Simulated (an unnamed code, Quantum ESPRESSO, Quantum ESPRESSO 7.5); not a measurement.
# 2H-CrSeTe, 1 layer: biaxial strain by an ASE script

Wanted: deformation of the bands of 2H-CrSeTe, 1 layer, driven from Python.

Calculated with Quantum ESPRESSO 7.5; plane-wave DFT, PBE, GBRV ultrasoft pseudopotentials (geometry by the unnamed code with PAW datasets; geometry under PBE).

**1. Set-up**

The cell holds 3 atoms: 1 Te, 1 Cr and 1 Se. Cell: a = 3.450 Å, b = 3.450 Å, c = 18.212 Å, α = 90.0°, β = 90.0°, γ = 120.0°. It derives from CrSeTe. Vacuum lies along c.

This sheet is a model structure: its symmetry is held, and its stability is not tested here.

**2. Geometry from the unnamed code**

The geometry comes first, from a plane-wave PAW code, so that the later runs on this slab share one structure.

File input.yaml:

```yaml
crystal:
  lattice:
    - [3.45, 0.0, 0.0]
    - [-1.725, 2.9877876431, 0.0]
    - [0.0, 0.0, 18.2116783408]
  atoms:
    - { symbol: Te, position: [0.3333333333, 0.6666666667, 0.4118236584] }
    - { symbol: Cr, position: [0.0, 0.0, 0.5078813401] }
    - { symbol: Se, position: [0.3333333333, 0.6666666667, 0.5881763416] }
kpoints:
  mp_grid: { grid: [12, 12, 1] }
hamiltonian:
  xc: pbe
scf:
  occupations: { method: fermi_dirac, width: 0.05 }
  convergence: { dr2_threshold: 1.0e-08 }
efield:
  axis: 3
  dipole_correction: true
  ramp_position: 0.97
  ramp_width: 0.04
relax:
  f_tol: 0.01
  cell: { fix: [c, alpha, beta] }
output:
  write_potential: true
  write_density: true
  volumetric_format: npy
```

Run with:

```bash
> dft run input.yaml --threads 4 --pin off --max-ram 8192MiB --backend cpu --events-out ev --progress --plain --runs-dir out
```

Numbers of over 12 decimals in the logs are rounded to 6 here.

Output:

```text
Warning: relax.cell: scf.convergence.dr2_threshold = 1e-8 eV is looser than the 3e-10 eV advised for a relaxation that steers and ends on the stress (1e-10 eV for each atom of the cell: 3). What an SCF threshold leaves in a stress goes as its square root, and in the free energy as the threshold itself, and one threshold admits the most on a small cell: [figures from the program's tests cut] Set scf.convergence.dr2_threshold to 3e-10 eV or tighter. The threshold is an SCF's pass mark: one that does not reach it within its budget of iterations ends unconverged, or closes short of it on a stop that the run arms, and scf.convergence.dr2_threshold's page says what that costs each kind of run
Engine: dft, aarch64-unknown-linux-gnu
Pseudopotentials: kind: paw
Pseudopotential: Te, paw, valence charge 16, recommended cutoff 420 eV (normal), Te.paw
Pseudopotential: Cr, paw, valence charge 14, recommended cutoff 420 eV (normal), Cr.paw
Pseudopotential: Se, paw, valence charge 16, recommended cutoff 420 eV (normal), Se.paw
Functional definition: PBE
  parameter kappa = 0.804
  parameter beta = 0.066725
  exchange = pbe_x(kappa = kappa, mu = beta*pi^2/3)
  correlation = pbe_c(beta = beta)
Crystal: 3 atoms, lattice volume = 187.724 Å³
Basis set: ecut = 420 eV, 3637 PW (Γ), exchange–correlation on 48×48×250 points (8 copies of the dense FFT grid, shifted against one another)
Bands: 28, of which v1, the nominal top of the filled ones, is band 23 counted from 1 (22 counted from 0)
Symmetry: 6 space group operations
Space group: P3m1 (ITA 156), of the structure as read, at distance tolerance 5.7e-5 Å
k-points: 19 of 144 (time reversal used)
Non-local potential: Te, projectors of the file, l = 0: 2, l = 1: 2, l = 2: 2, l = 3: 2
Non-local potential: Cr, projectors of the file, l = 0: 3, l = 1: 2, l = 2: 3, l = 3: 1
Non-local potential: Se, projectors of the file, l = 0: 2, l = 1: 2, l = 2: 3, l = 3: 1
PAW form: soft (Blöchl's): semilocal exchange-correlation on the pseudo side does not see the compensation charge
PAW one-centre angular grid: Te, 590 points (default); XC on 64 Gauss nodes
PAW one-centre angular grid: Cr, 590 points (default); XC on 64 Gauss nodes
PAW one-centre angular grid: Se, 590 points (default); XC on 64 Gauss nodes
Initial density: superposition of atomic densities (neutral atoms: chi_scale 0, normalization atom), corrected by the library's trained network
Initial wavefunctions: pseudopotential atomic-orbital guess
Functional: x = pbe(κ = 0.804, μ = 0.219515), c = pbe(β = 0.066725)
SCF iter   1: F=—  HF=-15827.474220 eV  |F-HF|=—  |Δ(HF+E_count)|=         —  Δρ=2.44e-3  dr2=1.05e-2  ethr=1.77e-3  p=-0.033 e·Å  D=-3.22e-2 V/Å  ΔV_dip=0.59 eV  dr2_dipole=7.22e-4  V_vac-E_F(+/−)=5.01/4.42 eV  ⟨swp⟩=9.1  Hψ=2622  notcnv=0
efield: sawtooth ramp at fractional position 0.9700 (set: `efield.ramp_position`, or a place that a band, a saddle search or an elastic batch's reference lends), width 0.0400; the density the first Hamiltonian is built on has a dipole p = -0.033 e·Å; the dipole correction subtracts the counter field D = -3.22e-2 V/Å, which shifts the + side's vacuum level by +0.59 eV against the − side's; the planar-averaged density in the ramp window peaks in size at 4.4e-5 e/Å³
preconditioner: auto → LDOS  [insulator: Δε(μ)=0.288 eV  Ē_g=6.834 eV  σ=0.050 eV  W_gap=0.89  n_scr=30 (ndim 8)  ℏωp=11.5 eV  f_vac=0.628  D(μ)=0.14/eV (n_scr^D=2)  ε∞_Penn≈3.8  β→1.0]
SCF iter   2: F=—  HF=-15827.480325 eV  |F-HF|=—  |Δ(HF+E_count)|=   6.11e-3  Δρ=2.80e-3  dr2=3.30e-2  ethr=2.29e-5  p=-0.052 e·Å  D=-5.04e-2 V/Å  ΔV_dip=0.92 eV  dr2_dipole=5.59e-4  V_vac-E_F(+/−)=5.35/4.43 eV  ⟨swp⟩=3.8  Hψ=1428  notcnv=0  defer=3
SCF iter   3: F=—  HF=-15827.480995 eV  |F-HF|=—  |Δ(HF+E_count)|=   6.70e-4  Δρ=4.16e-3  dr2=6.17e-2  ethr=2.29e-5  p=-0.050 e·Å  D=-4.82e-2 V/Å  ΔV_dip=0.88 eV  dr2_dipole=2.63e-3  V_vac-E_F(+/−)=5.15/4.28 eV  ⟨swp⟩=2.0  Hψ=761  notcnv=0  defer=3
SCF iter   4: F=—  HF=-15827.478371 eV  |F-HF|=—  |Δ(HF+E_count)|=   2.62e-3  Δρ=2.74e-3  dr2=2.59e-2  ethr=2.29e-5  p=-0.047 e·Å  D=-4.55e-2 V/Å  ΔV_dip=0.83 eV  dr2_dipole=6.71e-4  V_vac-E_F(+/−)=5.16/4.34 eV  ⟨swp⟩=1.3  Hψ=534  notcnv=0  defer=3
SCF iter   5: F=—  HF=-15827.476690 eV  |F-HF|=—  |Δ(HF+E_count)|=   1.68e-3  Δρ=5.40e-4  dr2=1.98e-3  ethr=2.29e-5  p=-0.045 e·Å  D=-4.36e-2 V/Å  ΔV_dip=0.79 eV  dr2_dipole=3.16e-4  V_vac-E_F(+/−)=5.19/4.40 eV  ⟨swp⟩=1.9  Hψ=572  notcnv=0  defer=3
SCF iter   6: F=—  HF=-15827.476541 eV  |F-HF|=—  |Δ(HF+E_count)|=   1.48e-4  Δρ=8.81e-5  dr2=2.46e-5  ethr=4.31e-6  p=-0.044 e·Å  D=-4.21e-2 V/Å  ΔV_dip=0.77 eV  dr2_dipole=9.12e-7  V_vac-E_F(+/−)=5.19/4.43 eV  ⟨swp⟩=1.7  Hψ=558  notcnv=0  defer=3
SCF iter   7: F=—  HF=-15827.476535 eV  |F-HF|=—  |Δ(HF+E_count)|=   6.51e-6  Δρ=1.77e-5  dr2=1.08e-6  ethr=5.36e-8  p=-0.044 e·Å  D=-4.21e-2 V/Å  ΔV_dip=0.77 eV  dr2_dipole=1.84e-7  V_vac-E_F(+/−)=5.19/4.43 eV  ⟨swp⟩=2.3  Hψ=706  notcnv=0  defer=3
SCF iter   8: F=—  HF=-15827.476458 eV  |F-HF|=—  |Δ(HF+E_count)|=   7.65e-5  Δρ=1.13e-5  dr2=3.02e-7  ethr=2.34e-9  p=-0.044 e·Å  D=-4.20e-2 V/Å  ΔV_dip=0.76 eV  dr2_dipole=6.42e-9  V_vac-E_F(+/−)=5.19/4.43 eV  ⟨swp⟩=2.3  Hψ=768  notcnv=0  defer=3
SCF iter   9: F=-15827.476458 eV  HF=-15827.476458 eV  |F-HF|=2.14e-8  |Δ(HF+E_count)|=   7.56e-8  Δρ=2.00e-6  dr2=8.80e-9  ethr=2.17e-11  p=-0.044 e·Å  D=-4.20e-2 V/Å  ΔV_dip=0.76 eV  dr2_dipole=5.19e-10  V_vac-E_F(+/−)=5.19/4.43 eV  ⟨swp⟩=8.1  Hψ=3557  notcnv=0
SCF 1 converged in 9 iterations: F = -15827.476458 eV  dr2 = 8.80e-9
  greatest PAW one-centre occupation: 1.000 electrons in one spin orbital (limit 2), on the Cr atom at site 1 (counted from 0), in its partial waves of l = 0
relax step   1: F+E_penalty+E_count = -15827.47645832 eV  Δ(F+E_penalty+E_count) = +0.000e0 eV  max|allowed force component| = 2.330e-1 eV/Å  Δτ_max = 0.0000 Å  P = -0.980 GPa  Ω = 187.724 Å³  fix = [c, alpha, beta]  reactions: c +0.135 GPa  (9 SCF iters, accepted)
Crystal: 3 atoms, lattice volume = 172.425 Å³
Basis set: ecut = 420 eV, 3421 PW (Γ), exchange–correlation on 48×48×250 points (8 copies of the dense FFT grid, shifted against one another)
Initial density: handed on by an earlier stage of this run
Initial wavefunctions: those handed on with the density
iter 1 solved again at ethr=1.58e-4 eV; its pass at ethr=3.10e-3 eV (dr2=7.28e-2 eV) is discarded
[...]
SCF iter  10: F=—  HF=-15827.530479 eV  |F-HF|=—  |Δ(HF+E_count)|=   5.10e-9  Δρ=2.69e-6  dr2=1.61e-8  ethr=3.23e-10  p=-0.041 e·Å  D=-4.16e-2 V/Å  ΔV_dip=0.76 eV  dr2_dipole=1.30e-10  V_vac-E_F(+/−)=5.12/4.36 eV  ⟨swp⟩=2.3  Hψ=743  notcnv=0
SCF iter  11: F=-15827.530479 eV  HF=-15827.530479 eV  |F-HF|=2.64e-9  |Δ(HF+E_count)|=   4.27e-9  Δρ=6.22e-7  dr2=9.15e-10  ethr=2.17e-11  p=-0.041 e·Å  D=-4.16e-2 V/Å  ΔV_dip=0.76 eV  dr2_dipole=1.74e-11  V_vac-E_F(+/−)=5.12/4.36 eV  ⟨swp⟩=8.5  Hψ=3025  notcnv=0
SCF 3 converged in 11 iterations: F = -15827.530479 eV  dr2 = 9.15e-10
relax step   3: F+E_penalty+E_count = -15827.53047862 eV  Δ(F+E_penalty+E_count) = -2.736e-2 eV  max|allowed force component| = 2.832e-1 eV/Å  Δτ_max = 0.0595 Å  P = +0.157 GPa  Ω = 177.564 Å³  energy of the carried Pulay correction = +6.522e-4 eV  fix = [c, alpha, beta]  reactions: c +0.370 GPa  (11 SCF iters, accepted)
[...]
relax step   4: F+E_penalty+E_count = -15827.53369619 eV  Δ(F+E_penalty+E_count) = -3.218e-3 eV  max|allowed force component| = 6.016e-2 eV/Å  Δτ_max = 0.0156 Å  P = -0.048 GPa  Ω = 177.338 Å³  energy of the carried Pulay correction = +6.671e-4 eV  fix = [c, alpha, beta]  reactions: c -0.051 GPa  (9 SCF iters, accepted)
[...]
relax step   5: F+E_penalty+E_count = -15827.53384079 eV  Δ(F+E_penalty+E_count) = -1.446e-4 eV  max|allowed force component| = 5.954e-3 eV/Å  Δτ_max = 0.0019 Å  P = -0.006 GPa  Ω = 177.165 Å³  energy of the carried Pulay correction = +6.785e-4 eV  fix = [c, alpha, beta]  reactions: c -0.008 GPa  (7 SCF iters, accepted)
Initial wavefunctions: pseudopotential atomic-orbital guess (no wavefunctions were taken with the density)
iter 1 solved again at ethr=1.94e-6 eV; its pass at ethr=3.10e-3 eV (dr2=8.93e-4 eV) is discarded
SCF iter   1: F=—  HF=-15827.533294 eV  |F-HF|=—  |Δ(HF+E_count)|=         —  Δρ=3.16e-5  dr2=2.56e-7  ethr=1.94e-6  p=-0.043 e·Å  D=-4.38e-2 V/Å  ΔV_dip=0.80 eV  dr2_dipole=5.42e-11  V_vac-E_F(+/−)=5.11/4.31 eV  ⟨swp⟩=3.1  Hψ=3929  notcnv=0
efield: sawtooth ramp at fractional position 0.9700 (set: `efield.ramp_position`, or a place that a band, a saddle search or an elastic batch's reference lends), width 0.0400; the density the first Hamiltonian is built on has a dipole p = -0.043 e·Å; the dipole correction subtracts the counter field D = -4.38e-2 V/Å, which shifts the + side's vacuum level by +0.80 eV against the − side's; the planar-averaged density in the ramp window peaks in size at 1.7e-5 e/Å³
eigensolver tolerance schedule: the retry pair's looser diagonalisation over-reported the residual by 3491.31 of it (diagonalisation noise at an unbounded share of the residual, at the tolerance the schedule requests for it); recorded, not acted on — ethr = c·dr2/N_el stays at c = 1.0e-1
preconditioner: auto → Resta (q_TF=auto, 2.179 Å⁻¹)  ε∞=3.9  [insulator: Δε(μ)=0.624 eV  Ē_g=7.000 eV  σ=0.050 eV  W_gap=1.00  n_scr=18 (ndim 8)  ℏωp=11.8 eV  f_vac=0.624  D(μ)=0.01/eV (n_scr^D=0)  ε∞_Penn≈3.9  vacuum switching on, ρ_ref=3.6e-3 e/Å³]
SCF iter   2: F=—  HF=-15827.533182 eV  |F-HF|=—  |Δ(HF+E_count)|=   1.12e-4  Δρ=1.95e-5  dr2=3.11e-7  ethr=5.56e-10  p=-0.043 e·Å  D=-4.38e-2 V/Å  ΔV_dip=0.80 eV  dr2_dipole=1.67e-9  V_vac-E_F(+/−)=5.11/4.31 eV  ⟨swp⟩=3.5  Hψ=1165  notcnv=0
SCF iter   3: F=—  HF=-15827.533183 eV  |F-HF|=—  |Δ(HF+E_count)|=   3.61e-7  Δρ=3.07e-5  dr2=2.59e-6  ethr=5.56e-10  p=-0.043 e·Å  D=-4.38e-2 V/Å  ΔV_dip=0.80 eV  dr2_dipole=2.58e-8  V_vac-E_F(+/−)=5.11/4.31 eV  ⟨swp⟩=2.0  Hψ=858  notcnv=0  recentre
SCF iter   4: F=—  HF=-15827.533182 eV  |F-HF|=—  |Δ(HF+E_count)|=   1.75e-7  Δρ=7.43e-6  dr2=7.63e-8  ethr=5.56e-10  p=-0.043 e·Å  D=-4.38e-2 V/Å  ΔV_dip=0.80 eV  dr2_dipole=5.01e-13  V_vac-E_F(+/−)=5.11/4.31 eV  ⟨swp⟩=2.0  Hψ=856  notcnv=0
SCF iter   5: F=-15827.533182 eV  HF=-15827.533182 eV  |F-HF|=5.26e-9  |Δ(HF+E_count)|=   1.23e-8  Δρ=1.16e-6  dr2=5.13e-9  ethr=2.17e-11  p=-0.043 e·Å  D=-4.38e-2 V/Å  ΔV_dip=0.80 eV  dr2_dipole=1.19e-9  V_vac-E_F(+/−)=5.11/4.31 eV  ⟨swp⟩=9.8  Hψ=3629  notcnv=0
SCF 6 converged in 5 iterations: F = -15827.533182 eV  dr2 = 5.13e-9
relax step   6: F+E_penalty+E_count = -15827.53318245 eV  Δ(F+E_penalty+E_count) = +6.583e-4 eV  max|allowed force component| = 5.759e-3 eV/Å  Δτ_max = 0.0000 Å  P = -0.006 GPa  Ω = 177.165 Å³  fix = [c, alpha, beta]  reactions: c -0.007 GPa  stress off target by 4.73e-3 GPa on what of the cell is left free  SCF on the basis re-selected at this cell (its energy is not comparable with the rows above)  (5 SCF iters)
basis re-selected at this cell: Δ(F+E_penalty+E_count) = +6.583e-4 eV, ΔP = +0.001 GPa vs the last step (what re-selecting the basis moved, of the pressure what is left beyond the Pulay correction that the steps carried, after the strain that the cell walked since its last selection, with what the two solves' SCF thresholds leave and, on support functions, any second-order correction that the steps lacked; it is no m [...]
SCF converged after 5 iterations
Free energy (F): -15827.533182 eV
Harris-Foulkes:  -15827.533182 eV  (|F-HF|=5.26e-9)
Internal energy: -15827.533021 eV  (E = F + TS)
E sigma→0 (E₀):  -15827.533102 eV
Entropy (-TS):   -0.000161 eV (-0.054 meV/atom)
Fermi energy:    1.247987 eV
Dipole field:    D = -0.043746 V/Å  (p = -0.042831 e·Å, saw-weighted, corrected)
Work function:   Φ+ = 5.1086 eV   Φ− = 4.3119 eV
Levels:          The Fermi level and band energies are counted from a zero that moves with the ramp; work functions are not
--- Per-component energies (eV) ---
  E_band       = -1280.579854
  E_kinetic    = 643.621670
  E_local      = -36088.589480  (includes V_loc(G=0)·N_el)
  E_nonlocal   = -825.821912
  E_hartree    = 17886.488830
  E_xc         = -368.467338
  E_vxc        = -380.891267  (∫ρ·V_xc dr)
  E_paw        = -7769.802385  (= ΣΔE_a)
  E_vpaw       = -402.332952  (= ΣTr[D̂ρ^β])
  E_aug_tail   = -0.000371  (compensation charges beyond the density's cutoff)
  E_efield     = 0.000937  (sawtooth field / dipole correction)
  E_vefield    = 0.456874  (∫n·V_field dr)
  E_ewald      = 10695.037028
  E_smearing   = -0.000161  (= −TS)
  E_closure    = 0.000000  (closes the sum)
  Σ components = -15827.533182   (vs F -15827.533182, Δ=0.00e0)
--- Forces (eV/Å), atoms counted from 1 ---
  atom   1  Te    -0.00000000    -0.00000000    -0.00012058
  atom   2  Cr     0.00000000     0.00000000     0.00575611
  atom   3  Se     0.00000000     0.00000000    -0.00564454
  max |Σ_I F_I| component: 9.00e-6 eV/Å
--- Stress (GPa, compression-positive) ---
       -0.004734       0.000000       0.000000
        0.000000      -0.004734       0.000000
        0.000000       0.000000      -0.007425
  P = ⅓ Tr σ = -0.0056 GPa (-0.056 kbar)
--- Band table (eV; the first three rows and the last of 19) ---
  k-point 0: bands = [... 19 lower, -0.6698, 0.2737, 0.2737, 0.9084, 3.5252, 3.5252, 4.4442, 4.4442, ... 1 higher]
  k-point 1: bands = [... 19 lower, -0.6454, 0.1744, 0.1978, 0.9022, 3.1681, 3.4665, 3.7683, 4.2837, ... 1 higher]
  k-point 2: bands = [... 19 lower, -0.6181, -0.1452, 0.0515, 0.7946, 2.5956, 2.7754, 3.1837, 4.0548, ... 1 higher]
  k-point 18: bands = [... 19 lower, -2.3726, -2.1632, -0.4811, 0.8817, 1.5320, 2.3559, 2.5454, 3.9738, ... 1 higher]
--- Relaxed structure (5 steps of the walk, 5 accepted, 1 SCFs on fresh bases) ---
  F+E_penalty+E_count = -15827.53318245 eV   max|allowed force component| = 5.759e-3 eV/Å   (the final SCF, on the basis selected at the relaxed cell)
  cell:  # Å, volume = 177.1655 Å³
    - [3.351578, 0, 0]
    - [-1.675789, 2.902551, 0]
    - [0, 0, 18.2116783408]
  atoms:
    - { symbol: Te, position: [0.333333, 0.666667, 0.410211] }
    - { symbol: Cr, position: [0, -2.8783559898885975e-17, 0.507493] }
    - { symbol: Se, position: [0.333333, 0.666667, 0.590178] }
```

It took 11 s on 4 threads of Arm Neoverse V2, shared host; peak memory 0.53 GiB.

Step by step:

| step | energy less that of the first step (eV) | largest force component (eV/Å) | pressure (GPa) | volume (Å³) |
| --- | --- | --- | --- | --- |
| 1 | 0.0000 | 0.2330 | -0.98 | 187.72 |
| 2 | -0.0267 | 0.6256 | -0.14 | 172.42 |
| 3 | -0.0540 | 0.2832 | 0.16 | 177.56 |
| 4 | -0.0572 | 0.0602 | -0.05 | 177.34 |
| 5 | -0.0574 | 0.0060 | -0.01 | 177.17 |
| 6* | -0.0567 | 0.0058 | -0.01 | 177.17 |

Relaxation steps marked * repeat the geometry before them on a plane-wave basis chosen anew for their cell, so energy and pressure can jump there.

| cell as run | before | after | change |
| --- | --- | --- | --- |
| a (Å) | 3.450 | 3.352 | -2.9 % |
| b (Å) | 3.450 | 3.352 | -2.9 % |

The atoms that moved most (Å, along periodic axes as changes of fractional coordinates times the final cell, across vacuum about the mean position):

| atom | dx | dy | dz | length |
| --- | --- | --- | --- | --- |
| Se3 | 0.000 | 0.000 | 0.036 | 0.036 |
| Te1 | 0.000 | 0.000 | -0.029 | 0.029 |
| Cr2 | 0.000 | 0.000 | -0.007 | 0.007 |

The relaxed structure:

```
Te Cr Se
1.0
     3.35158    0.00000    0.00000
    -1.67579    2.90255    0.00000
     0.00000    0.00000   18.21168
Te Cr Se
1 1 1
Direct
  0.33333 0.66667 0.41021
  0.00000 0.00000 0.50749
  0.33333 0.66667 0.59018
```

Numbers from this step:

* free energy: -15827.5332 eV
* energy at zero smearing: -15827.5331 eV
* Fermi energy: 1.248 eV
* gap by band count: 0.6236 eV
* symmetry operations: 6
* dipole along the normal: -0.04283 e·Å
* vacuum level at the upper face over a Fermi level inside the gap: 5.109 eV
* vacuum level at the lower face over a Fermi level inside the gap: 4.312 eV

[end of part 1 of 2]

[Logs are printed without paths, hosts, clocks, repeated set-up lines and the standing remarks that a program may print on its own settings, such as how far it seeks lower states.]

[Hosts, paths, dates, database ids (printed as entryN), source tags and the programs' standing remarks are cut or masked in the printed files.]

[Maps of the electrostatic potential energy from the unnamed code leave out the sawtooth potential of an applied field or a dipole correction, so their vacuum need not be flat; planar profiles and work functions include it.]
